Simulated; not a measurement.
# 4-layer Ga2S2 (AB) in a perpendicular field, part 3 of 4

What dipole does a perpendicular field induce in the 4-layer Ga2S2 (AB), and does the gap follow? A positive field points along +c.

Plane-wave DFT, PBEsol-D3(BJ), built-in PAW.

So far, gap along the path (eV): step 3 (atoms held, field 0) 1.54; step 4 (field 0.1 V/Å) 1.45; step 5 (field -0.1 V/Å) 1.45; step 6 (field 0.5 V/Å) 0.437; step 7 (field -0.3 V/Å) 0.996.

## 8. Response, atoms held

This step: plane-wave DFT, PBEsol-D3(BJ), built-in PAW; response to a field along the normal, atoms held.

The dipoles give the slope, and the difference of two potentials shows where the field is screened.

Numbers from this step:

| Quantity | Value |
| --- | --- |
| equivalent conductor thickness p/(ε₀AE) | 25.23 Å |
| distance between the outer atoms | 27.05 Å |

The dipole of the cell by applied field:

| applied field (V/Å) | dipole of the cell (e·Å) |
| --- | --- |
| -0.300 | -0.452 |
| -0.100 | -0.150 |
| 0.000 | 0.00159 |
| 0.100 | 0.153 |
| 0.500 | 0.758 |

Local field over the applied field, running mean. From the potentials at -0.1 and 0.1 V/Å; running mean over 2.5 Å. Table of local field over applied field by z:

| z (Å) | local field over applied field |
| --- | --- |
| 6 | 0.973 |
| 8 | 0.493 |
| 10 | 0.0880 |
| 12 | 0.0948 |
| 14 | 0.211 |
| 16 | 0.225 |
| 18 | 0.0877 |
| 20 | 0.0814 |
| 22 | 0.280 |
| 24 | 0.144 |
| 26 | 0.113 |
| 28 | 0.0981 |
| 30 | 0.306 |
| 32 | 0.0964 |
| 34 | 0.117 |
| 36 | 0.168 |
| 38 | 0.812 |
| 40 | 0.997 |

The induced electron density oscillates, so the rows of the table below give means over windows of 1 Å about each position, cut where the curve ends. Its maxima inside the range that stand out by 2 % of the span (Å: e/Å³ per V/Å): 8.0: 0.00364, 10.8: 8.3e-4, 12.5: 0.00123, 15.8: 0.00242, 18.3: 7.5e-4, 20.0: 0.00125, 23.2: 0.00242, 25.9: 7.5e-4, 27.5: 0.00127, 30.7: 0.00245, 33.4: 7.6e-4, 34.9: 0.00139. Its minima: 10.3: -0.00119, 11.7: -7.8e-4, 14.4: -0.00244, 17.6: -0.00127, 19.3: -7.3e-4, 21.8: -0.00242, 25.1: -0.00125, 26.7: -7.5e-4, 29.3: -0.00242, 32.7: -0.00126, 34.2: -8.4e-4, 36.9: -0.00357.

Electrons, planar mean, per unit field. Table of induced electron density by z; means over each step:

z (Å), induced electron density (e/Å³ per V/Å) and a bar from the least value:
```
        5    0.00002 ###############
        6    0.00015 ################
        7    0.00110 ####################
        8    0.00311 ##############################
        9    0.00102 ####################
       10   -0.00072 ###########
       11    0.00034 #################
       12    0.00000 ###############
       13    0.00018 ################
       14   -0.00161 #######
       15   -0.00019 ##############
       16    0.00176 #######################
       17    0.00000 ###############
       18   -0.00019 ##############
       19   -0.00023 ##############
       20    0.00069 ##################
       21   -0.00075 ###########
       22   -0.00176 ######
       23    0.00164 #######################
       24    0.00086 ###################
       25   -0.00071 ############
       26    0.00027 ################
       27    0.00010 ###############
       28    0.00009 ###############
       29   -0.00167 #######
       30   -0.00002 ###############
       31    0.00170 #######################
       32   -0.00009 ###############
       33   -0.00009 ###############
       34   -0.00034 #############
       35    0.00074 ###################
       36   -0.00091 ###########
       37   -0.00309 
       38   -0.00121 #########
       39   -0.00017 ##############
       40   -0.00002 ###############
```

The smaller of the gaps on the path and on the k-mesh, counted as 0 under 0.03 eV. Table of gap by applied field:

| applied field (V/Å) | gap (eV) |
| --- | --- |
| -0.300 | 0.996 |
| -0.100 | 1.45 |
| 0.000 | 1.54 |
| 0.100 | 1.45 |
| 0.500 | 0.437 |

By hand: between -0.1 and 0.1 V/Å the dipole changes by 0.3022 e·Å, a slope of 1.511 e·Å²/V. A perfect conductor of thickness t has p = ε₀AEt, so t = 180.95 × 1.511 / 10.835 = 25.23 Å (e/ε₀ = 180.95 V·Å, A in Å²).

The induced dipole is that of a conductor 25.23 Å thick.

## 9. Relaxing in the field, field 0.1 V/Å

This step: plane-wave DFT, PBEsol-D3(BJ), built-in PAW.

Now the atoms may follow the field. A weak field makes forces of meV/Å to tens of meV/Å, so the force tolerance is set well below the usual one.

input.yaml

```yaml
crystal:
  lattice:
    - [3.537083389, 0.0, 0.0]
    - [-1.7685416945, 3.0632040702, 0.0]
    - [0.0, 0.0, 45.0520850381]
  atoms:
    - { symbol: S, position: [0.3333333333, 0.6666666667, 0.1997687786] }
    - { symbol: Ga, position: [0.0, 0.0, 0.2240924136] }
    - { symbol: Ga, position: [0.0, 0.0, 0.2778377825] }
    - { symbol: S, position: [0.3333333333, 0.6666666667, 0.3020365855] }
    - { symbol: S, position: [0.6666666667, 0.3333333333, 0.3659967576] }
    - { symbol: Ga, position: [0.3333333333, 0.6666666667, 0.3901939164] }
    - { symbol: Ga, position: [0.3333333333, 0.6666666667, 0.4438773424] }
    - { symbol: S, position: [0.6666666667, 0.3333333333, 0.4680739025] }
    - { symbol: S, position: [0.3333333333, 0.6666666667, 0.5319449162] }
    - { symbol: Ga, position: [0.0, 0.0, 0.5561278876] }
    - { symbol: Ga, position: [0.0, 0.0, 0.6098179312] }
    - { symbol: S, position: [0.3333333333, 0.6666666667, 0.6340017332] }
    - { symbol: S, position: [0.6666666667, 0.3333333333, 0.6979533589] }
    - { symbol: Ga, position: [0.3333333333, 0.6666666667, 0.7221654368] }
    - { symbol: Ga, position: [0.3333333333, 0.6666666667, 0.775907973] }
    - { symbol: S, position: [0.6666666667, 0.3333333333, 0.8002312214] }
kpoints:
  mp_grid: { grid: [12, 12, 1] }
hamiltonian:
  xc: pbesol
  dispersion: d3bj
scf:
  occupations: { method: fermi_dirac, width: 0.02585 }
  convergence: { dr2_threshold: 1.0e-10 }
efield:
  axis: 3
  dipole_correction: true
  ramp_position: 0.97
  ramp_width: 0.06
  amplitude: 0.1
relax:
  f_tol: 0.001
  max_steps: 60
output:
  write_potential: true
  write_density: true
  volumetric_format: npy
```

On the command line:

```bash
$ dft run input.yaml --threads 8 --pin off --max-ram 12288MiB --backend cpu --events-out ev --progress --plain --runs-dir out
```

Numbers of over 12 decimals in the logs are rounded to 6 here.

The log of the run:

```text
[...]
Crystal: 16 atoms, lattice volume = 488.131 Å³
Basis set: ecut = 420 eV, 9445 PW (Γ), exchange–correlation on 48×48×640 points (8 copies of the dense FFT grid, shifted against one another)
Bands: 92, of which v1, the nominal top of the filled ones, is band 76 counted from 1 (75 counted from 0)
Symmetry: 6 space group operations
[...]
k-points: 19 of 144 (time reversal used)
[...]
SCF iter   1: F=—  HF=-37040.749722 eV  |F-HF|=—  |Δ(HF+E_count)|=         —  Δρ=3.36e-2  dr2=6.17e0  ethr=3.10e-3  p=0.175 e·Å  D=6.48e-2 V/Å  ΔV_dip=-2.92 eV  dr2_dipole=4.28e-3  V_vac-E_F(+/−)=6.29/5.04 eV  ⟨swp⟩=7.1  Hψ=6884  notcnv=0  defer=2
[...]
SCF iter  15: F=-37038.970201 eV  HF=-37038.970201 eV  |F-HF|=2.18e-11  |Δ(HF+E_count)|=  1.46e-10  Δρ=6.95e-8  dr2=4.52e-11  ethr=1.00e-12  p=0.153 e·Å  D=5.66e-2 V/Å  ΔV_dip=-2.55 eV  dr2_dipole=2.51e-11  V_vac-E_F(+/−)=5.60/3.98 eV  ⟨swp⟩=4.8  Hψ=9540  notcnv=0
SCF 1 converged in 15 iterations: F = -37038.970201 eV  dr2 = 4.52e-11
[...]
relax step   1: F+E_penalty+E_count = -37038.97020069 eV  Δ(F+E_penalty+E_count) = +0.000e0 eV  max|allowed force component| = 1.940e-2 eV/Å  Δτ_max = 0.0000 Å  (15 SCF iters, accepted)
[...]
SCF iter   8: F=-37038.970328 eV  HF=-37038.970328 eV  |F-HF|=9.46e-11  |Δ(HF+E_count)|=  7.28e-12  Δρ=9.86e-8  dr2=5.25e-11  ethr=1.00e-12  p=0.155 e·Å  D=5.74e-2 V/Å  ΔV_dip=-2.59 eV  dr2_dipole=1.28e-12  V_vac-E_F(+/−)=5.58/4.00 eV  ⟨swp⟩=5.9  Hψ=10805  notcnv=0
SCF 2 converged in 8 iterations: F = -37038.970328 eV  dr2 = 5.25e-11
[...]
relax step   2: F+E_penalty+E_count = -37038.97032774 eV  Δ(F+E_penalty+E_count) = -1.271e-4 eV  max|allowed force component| = 3.381e-3 eV/Å  Δτ_max = 0.0023 Å  (8 SCF iters, accepted)
SCF iter   1: F=—  HF=-37038.970213 eV  |F-HF|=—  |Δ(HF+E_count)|=         —  Δρ=9.78e-5  dr2=2.31e-5  ethr=3.90e-7  p=0.155 e·Å  D=5.74e-2 V/Å  ΔV_dip=-2.59 eV  dr2_dipole=2.79e-6  V_vac-E_F(+/−)=5.58/4.00 eV  ⟨swp⟩=2.0  Hψ=3011  notcnv=0  defer=168
[...]
SCF iter   8: F=-37038.970330 eV  HF=-37038.970330 eV  |F-HF|=7.28e-11  |Δ(HF+E_count)|=  1.16e-10  Δρ=5.19e-8  dr2=2.12e-11  ethr=1.00e-12  p=0.155 e·Å  D=5.76e-2 V/Å  ΔV_dip=-2.59 eV  dr2_dipole=3.48e-14  V_vac-E_F(+/−)=5.58/4.00 eV  ⟨swp⟩=7.1  Hψ=10301  notcnv=0
SCF 3 converged in 8 iterations: F = -37038.970330 eV  dr2 = 2.12e-11
relax step   3: F+E_penalty+E_count = -37038.97033021 eV  Δ(F+E_penalty+E_count) = -2.473e-6 eV  max|allowed force component| = 8.827e-4 eV/Å  Δτ_max = 0.0015 Å  (8 SCF iters, accepted)
[...]
relax step   4: F+E_penalty+E_count = -37038.97033062 eV  Δ(F+E_penalty+E_count) = -4.089e-7 eV  max|allowed force component| = 1.712e-3 eV/Å  Δτ_max = 0.0018 Å  (8 SCF iters, accepted)
SCF iter   1: F=—  HF=-37038.970211 eV  |F-HF|=—  |Δ(HF+E_count)|=         —  Δρ=4.36e-5  dr2=4.51e-6  ethr=2.76e-8  p=0.155 e·Å  D=5.76e-2 V/Å  ΔV_dip=-2.60 eV  dr2_dipole=4.39e-7  V_vac-E_F(+/−)=5.57/4.00 eV  ⟨swp⟩=2.0  Hψ=3591  notcnv=0  defer=168
[...]
SCF iter   7: F=-37038.970332 eV  HF=-37038.970332 eV  |F-HF|=1.31e-10  |Δ(HF+E_count)|=  4.37e-11  Δρ=6.72e-8  dr2=4.18e-11  ethr=1.00e-12  p=0.155 e·Å  D=5.76e-2 V/Å  ΔV_dip=-2.59 eV  dr2_dipole=7.96e-12  V_vac-E_F(+/−)=5.58/4.00 eV  ⟨swp⟩=7.0  Hψ=10239  notcnv=0
SCF 5 converged in 7 iterations: F = -37038.970332 eV  dr2 = 4.18e-11
relax step   5: F+E_penalty+E_count = -37038.97033191 eV  Δ(F+E_penalty+E_count) = -1.288e-6 eV  max|allowed force component| = 1.191e-4 eV/Å  Δτ_max = 0.0008 Å  (7 SCF iters, accepted)
[...]
the band table was solved once a step of the walk had ended and its energy, with any forces and stress, was formed, with the checks that follow a solve (8944 applications of the Hamiltonian). They found nothing against the state; the energy, forces and stress were not computed again (output.eigenvalues in the input reference)
[...]
SCF converged after 7 iterations
Free energy (F): -37038.970332 eV
[...]
Internal energy: -37038.970332 eV  (E = F + TS)
E sigma→0 (E₀):  -37038.970332 eV
Fermi energy:    3.491705 eV
Dipole field:    D = 0.057550 V/Å  (p = 0.155246 e·Å, saw-weighted, corrected)
Work function:   not extracted (applied field tilts the vacuum); planar V_es + V_field profile in the machine report
[...]
--- Forces (eV/Å), atoms counted from 1 ---
  atom   1  S      0.00000000     0.00000000    -0.00005680
  atom   2  Ga     0.00000000    -0.00000000    -0.00000420
  atom   3  Ga    -0.00000000    -0.00000000     0.00001215
  atom   4  S      0.00000000     0.00000000    -0.00001222
  atom   5  S      0.00000000     0.00000000    -0.00008846
  atom   6  Ga     0.00000000    -0.00000000    -0.00001410
  atom   7  Ga     0.00000000    -0.00000000     0.00006265
  atom   8  S      0.00000000     0.00000000     0.00004852
  atom   9  S      0.00000000     0.00000000    -0.00011851
  atom  10  Ga     0.00000000    -0.00000000     0.00000843
  atom  11  Ga     0.00000000    -0.00000000     0.00007372
  atom  12  S      0.00000000     0.00000000     0.00003554
  atom  13  S      0.00000000     0.00000000    -0.00004902
  atom  14  Ga     0.00000000    -0.00000000     0.00004771
  atom  15  Ga     0.00000000    -0.00000000     0.00006721
  atom  16  S      0.00000000     0.00000000    -0.00000351
  max |Σ_I F_I| component: 9.13e-6 eV/Å
--- Band table (eV; the first three rows and the last of 19) ---
  k-point 0: bands = [... 72 lower, 1.5559, 1.7443, 2.2728, 2.7571, 4.6339, 4.9015, 5.1515, 5.3600, ... 12 higher]
  k-point 1: bands = [... 72 lower, 1.5245, 1.9028, 2.3392, 2.7451, 5.0798, 5.3015, 5.4938, 5.6823, ... 12 higher]
  k-point 2: bands = [... 72 lower, 1.6375, 1.9788, 2.3036, 2.5987, 5.6363, 5.7279, 5.8260, 5.9020, ... 12 higher]
  k-point 18: bands = [... 72 lower, 0.5617, 0.6609, 0.7823, 0.9307, 4.4655, 4.5111, 4.7352, 4.7403, ... 12 higher]
--- Relaxed structure (5 steps of the walk, 5 accepted, 0 SCFs on fresh bases) ---
  F+E_penalty+E_count = -37038.97033191 eV   max|allowed force component| = 1.191e-4 eV/Å
  atoms:
    - { symbol: S, position: [0.333333, 0.666667, 0.199688] }
    - { symbol: Ga, position: [-1.8563092139616575e-17, -3.238150488543893e-17, 0.224056] }
    - { symbol: Ga, position: [-1.85560340295896e-17, -3.238150488543893e-17, 0.277806] }
    - { symbol: S, position: [0.333333, 0.666667, 0.301967] }
    - { symbol: S, position: [0.666667, 0.333333, 0.365944] }
    - { symbol: Ga, position: [0.333333, 0.666667, 0.390185] }
    - { symbol: Ga, position: [0.333333, 0.666667, 0.443876] }
    - { symbol: S, position: [0.666667, 0.333333, 0.468035] }
    - { symbol: S, position: [0.333333, 0.666667, 0.531944] }
[...]
- { symbol: S, position: [0.333333, 0.666667, 0.634016] }
    - { symbol: S, position: [0.666667, 0.333333, 0.697983] }
    - { symbol: Ga, position: [0.333333, 0.666667, 0.722239] }
    - { symbol: Ga, position: [0.333333, 0.666667, 0.775985] }
    - { symbol: S, position: [0.666667, 0.333333, 0.800266] }
```

Run time: 58 s. Hardware: 8 threads of Arm Neoverse V2, shared host; peak memory 2.1 GiB.

No atom moved by 0.005 Å in the relaxation.

Numbers from this step:

```
gap on the k-mesh       : 1.466 eV
dipole along the normal : 0.1552 e·Å
```

The relaxation took 5 steps and lowered the energy by 1.3e-4 eV; the largest force on the free atoms ends at 1.2e-4 eV/Å.

The dipole is 0.155 e·Å, 0.154 e·Å from its value without field, and the gap on the mesh 1.466 eV.

## 10. Field on, atoms free, field -0.1 V/Å

The opposite sign, again from the field-free geometry; the difference of the two cancels what relaxes without a field.

input.yaml: that of step 9 with these lines changed.

```diff
@@ -35,3 +35,3 @@
   ramp_width: 0.06
-  amplitude: 0.1
+  amplitude: -0.1
 relax:
```

The log of the run:

```text
[...]
Crystal: 16 atoms, lattice volume = 488.131 Å³
Basis set: ecut = 420 eV, 9445 PW (Γ), exchange–correlation on 48×48×640 points (8 copies of the dense FFT grid, shifted against one another)
Bands: 92, of which v1, the nominal top of the filled ones, is band 76 counted from 1 (75 counted from 0)
Symmetry: 6 space group operations
[...]
- { symbol: S, position: [0.333333, 0.666667, 0.531962] }
[...]
- { symbol: Ga, position: [-1.852662661287543e-17, -3.238150488543893e-17, 0.609804] }
    - { symbol: S, position: [0.333333, 0.666667, 0.634032] }
    - { symbol: S, position: [0.666667, 0.333333, 0.698026] }
    - { symbol: Ga, position: [0.333333, 0.666667, 0.722200] }
    - { symbol: Ga, position: [0.333333, 0.666667, 0.775947] }
    - { symbol: S, position: [0.666667, 0.333333, 0.800314] }
[key lines of the parts left out:]
SCF converged after 8 iterations
Free energy (F): -37038.970017 eV
Fermi energy:    3.493280 eV
Dipole field:    D = -0.056385 V/Å  (p = -0.152104 e·Å, saw-weighted, corrected)
```

The job ended after 75 s (8 threads; peak memory 2.1 GiB; 9.8 min of CPU time).

No atom moved by 0.005 Å in the relaxation.

Numbers from this step:

```
gap on the k-mesh       : 1.467 eV
dipole along the normal : -0.1521 e·Å
```

The relaxation took 6 steps and lowered the energy by 1.3e-4 eV; the largest force on the free atoms ends at 4.9e-4 eV/Å.

The dipole is -0.152 e·Å, -0.154 e·Å from its value without field, and the gap on the mesh 1.467 eV.

## 11. Response, atoms relaxed

This step: plane-wave DFT, PBEsol-D3(BJ), built-in PAW; response to a field along the normal, atoms relaxed.

The same analysis on the two relaxed runs holds the ionic part too; their mesh is coarser, so small differences from the held value can come from that.

This step gave:

```
equivalent conductor thickness p/(ε₀AE) : 25.67 Å
distance between the outer atoms        : 27.06 Å
```

Table of dipole of the cell by applied field:

| applied field (V/Å) | dipole of the cell (e·Å) |
| --- | --- |
| -0.1000 | -0.152 |
| 0.1000 | 0.155 |

Local field over the applied field, running mean. From the potentials at -0.1 and 0.1 V/Å; running mean over 2.5 Å. The local field over applied field by z:

| z (Å) | local field over applied field |
| --- | --- |
| 5 | 0.997 |
| 6 | 0.971 |
| 7 | 0.783 |
| 8 | 0.558 |
| 9 | 0.178 |
| 10 | 0.0638 |
| 11 | 0.0203 |
| 12 | 0.0264 |
| 13 | 0.0815 |
| 14 | 0.244 |
| 15 | 0.302 |
| 16 | 0.292 |
| 17 | 0.136 |
| 18 | 0.0202 |
| 19 | 0.0132 |
| 20 | 0.0651 |
| 21 | 0.148 |
| 22 | 0.338 |
| 23 | 0.292 |
| 24 | 0.124 |
| 25 | 0.0437 |
| 26 | 0.0470 |
| 27 | 0.0426 |
| 28 | 0.0406 |
| 29 | 0.250 |
| 30 | 0.331 |
| 31 | 0.276 |
| 32 | 0.0928 |
| 33 | 0.0267 |
| 34 | 0.0216 |
| 35 | 0.0634 |
| 36 | 0.167 |
| 37 | 0.544 |
| 38 | 0.760 |
| 39 | 0.968 |
| 40 | 0.996 |

The induced electron density oscillates, so the rows of the table below give means over windows of 1 Å about each position, cut where the curve ends. Its maxima inside the range that stand out by 2 % of the span (Å: e/Å³ per V/Å): 8.2: 0.00682, 10.3: 0.0351, 12.7: 0.0387, 15.8: 0.00782, 17.7: 0.0124, 20.3: 0.0221, 23.2: 0.00346, 25.3: 0.0486, 27.7: 0.0557, 30.7: 0.00592, 32.8: 0.0304, 35.2: 0.0384. Its minima: 9.9: -0.0420, 12.2: -0.0343, 14.4: -0.00532, 17.3: -0.0218, 19.7: -0.0138, 21.8: -0.00755, 24.8: -0.0531, 27.3: -0.0514, 29.3: -0.00330, 32.4: -0.0354, 34.6: -0.0257, 36.9: -0.00723.

Electrons, planar mean, per unit field. Table of induced electron density by z; means over each step:

| z (Å) | induced electron density (e/Å³ per V/Å) |
| --- | --- |
| 5 | 1.6e-5 |
| 6 | 1.5e-4 |
| 7 | 0.00127 |
| 8 | 0.00529 |
| 9 | -8.3e-4 |
| 10 | -0.00683 |
| 11 | 0.00394 |
| 12 | -0.0109 |
| 13 | 0.0162 |
| 14 | -0.00263 |
| 15 | 1.8e-4 |
| 16 | 0.00473 |
| 17 | -0.00904 |
| 18 | 0.00410 |
| 19 | -0.00112 |
| 20 | 0.00386 |
| 21 | 9.2e-4 |
| 22 | -0.00508 |
| 23 | 0.00196 |
| 24 | -0.00236 |
| 25 | -0.00383 |
| 26 | 0.00456 |
| 27 | -0.0196 |
| 28 | 0.0222 |
| 29 | -0.00147 |
| 30 | 6.5e-4 |
| 31 | 0.00326 |
| 32 | -0.0130 |
| 33 | 0.00973 |
| 34 | -0.00248 |
| 35 | 0.00631 |
| 36 | 0.00137 |
| 37 | -0.00564 |
| 38 | -0.00144 |
| 39 | -1.8e-4 |
| 40 | -2.0e-5 |

The induced dipole is that of a conductor 25.67 Å thick.

## 12. A changed input

This step: plane-wave DFT, PBEsol-D3(BJ), built-in PAW.

A run with a changed input: it repeats the earlier run at 0.1 V/Å with efield.dipole_correction from true to false.

input.yaml: that of step 10 with these lines changed.

```diff
@@ -23,3 +23,6 @@
 kpoints:
-  mp_grid: { grid: [12, 12, 1] }
+  mp_grid: { grid: [18, 18, 1] }
+  band_path:
+    path: [[0, 0, 0], [0.5, 0, 0], [0.33333333, 0.33333333, 0], [0, 0, 0]]
+    npoints: 16
 hamiltonian:
@@ -32,9 +35,6 @@
   axis: 3
-  dipole_correction: true
+  dipole_correction: false
   ramp_position: 0.97
   ramp_width: 0.06
-  amplitude: -0.1
-relax:
-  f_tol: 0.001
-  max_steps: 60
+  amplitude: 0.1
 output:
```

The log of the run:

```text
[...]
Crystal: 16 atoms, lattice volume = 488.131 Å³
Basis set: ecut = 420 eV, 9445 PW (Γ)
Bands: 92, of which v1, the nominal top of the filled ones, is band 76 counted from 1 (75 counted from 0)
Symmetry: 6 space group operations
[...]
k-points: 37 of 324 (time reversal used)
[...]
SCF iter   1: F=—  HF=-37039.080601 eV  |F-HF|=—  |Δ(HF+E_count)|=         —  Δρ=5.25e-3  dr2=1.16e0  ethr=1.77e-3  p=-0.003 e·Å  V_vac-E_F(+/−)=7.23/3.06 eV  ⟨swp⟩=6.8  Hψ=13754  notcnv=0  defer=64
[...]
SCF iter  20: F=-37038.980128 eV  HF=-37038.980128 eV  |F-HF|=2.18e-11  |Δ(HF+E_count)|=  1.46e-10  Δρ=6.05e-8  dr2=6.85e-11  ethr=1.00e-12  p=0.347 e·Å  V_vac-E_F(+/−)=6.65/2.92 eV  ⟨swp⟩=2.0  Hψ=7353  notcnv=0
SCF 1 converged in 20 iterations: F = -37038.980128 eV  dr2 = 6.85e-11
[...]
SCF converged after 20 iterations
Free energy (F): -37038.980128 eV
[...]
Internal energy: -37038.980128 eV  (E = F + TS)
E sigma→0 (E₀):  -37038.980128 eV
Fermi energy:    3.451579 eV
Dipole field:    D = 0.128740 V/Å  (p = 0.347286 e·Å, saw-weighted)
Work function:   not extracted (applied field tilts the vacuum); planar V_es + V_field profile in the machine report
[...]
--- Band table (eV; the first three rows and the last of 37) ---
  k-point 0: bands = [... 72 lower, 1.8173, 1.8173, 2.2832, 2.8409, 4.4620, 4.8858, 5.1830, 5.4308, ... 12 higher]
  k-point 1: bands = [... 72 lower, 1.7671, 1.8679, 2.3299, 2.8468, 4.6751, 5.0783, 5.3653, 5.6367, ... 12 higher]
  k-point 2: bands = [... 72 lower, 1.6291, 1.9491, 2.3597, 2.8186, 5.1081, 5.4579, 5.7353, 5.9406, ... 12 higher]
  k-point 36: bands = [... 72 lower, 0.7397, 0.7407, 0.8105, 1.1336, 4.2694, 4.3835, 4.8129, 4.9727, ... 12 higher]
```

It took 66 s on 8 threads; peak memory 3 GiB.

| quantity | this run | earlier run | difference |
| --- | --- | --- | --- |
| dipole along the normal (e·Å) | 0.3473 | 0.1527 | 0.19 |
| gap along the path (eV) | 1.190 | 1.451 | -0.26 |
| smallest direct gap along the path (eV) | 1.621 | 1.864 | -0.24 |
| gap on the k-mesh (eV) | 1.190 | 1.452 | -0.26 |

With the dipole correction off, the periodic images add a field of their own to the typed one.

What moves beyond 0.01 in its unit (for the dipole 0.5 % and 5e-5 e·Å): dipole along the normal (+0.195 e·Å), gap on the k-mesh (-0.262 eV), gap along the path (-0.261 eV) and smallest direct gap along the path (-0.243 eV).

These numbers are not those of the isolated slab.

(Continued in part 4 of 4.)

[Logs are printed without paths, hosts, clocks, repeated set-up lines and the standing remarks that a program may print on its own settings, such as how far it seeks lower states.]

[Hosts, paths, dates, database ids (printed as entryN), source tags and the programs' standing remarks are cut or masked in the printed files.]

[Maps of the electrostatic potential energy from the program leave out the sawtooth potential of an applied field or a dipole correction, so their vacuum need not be flat; planar profiles and work functions include it.]
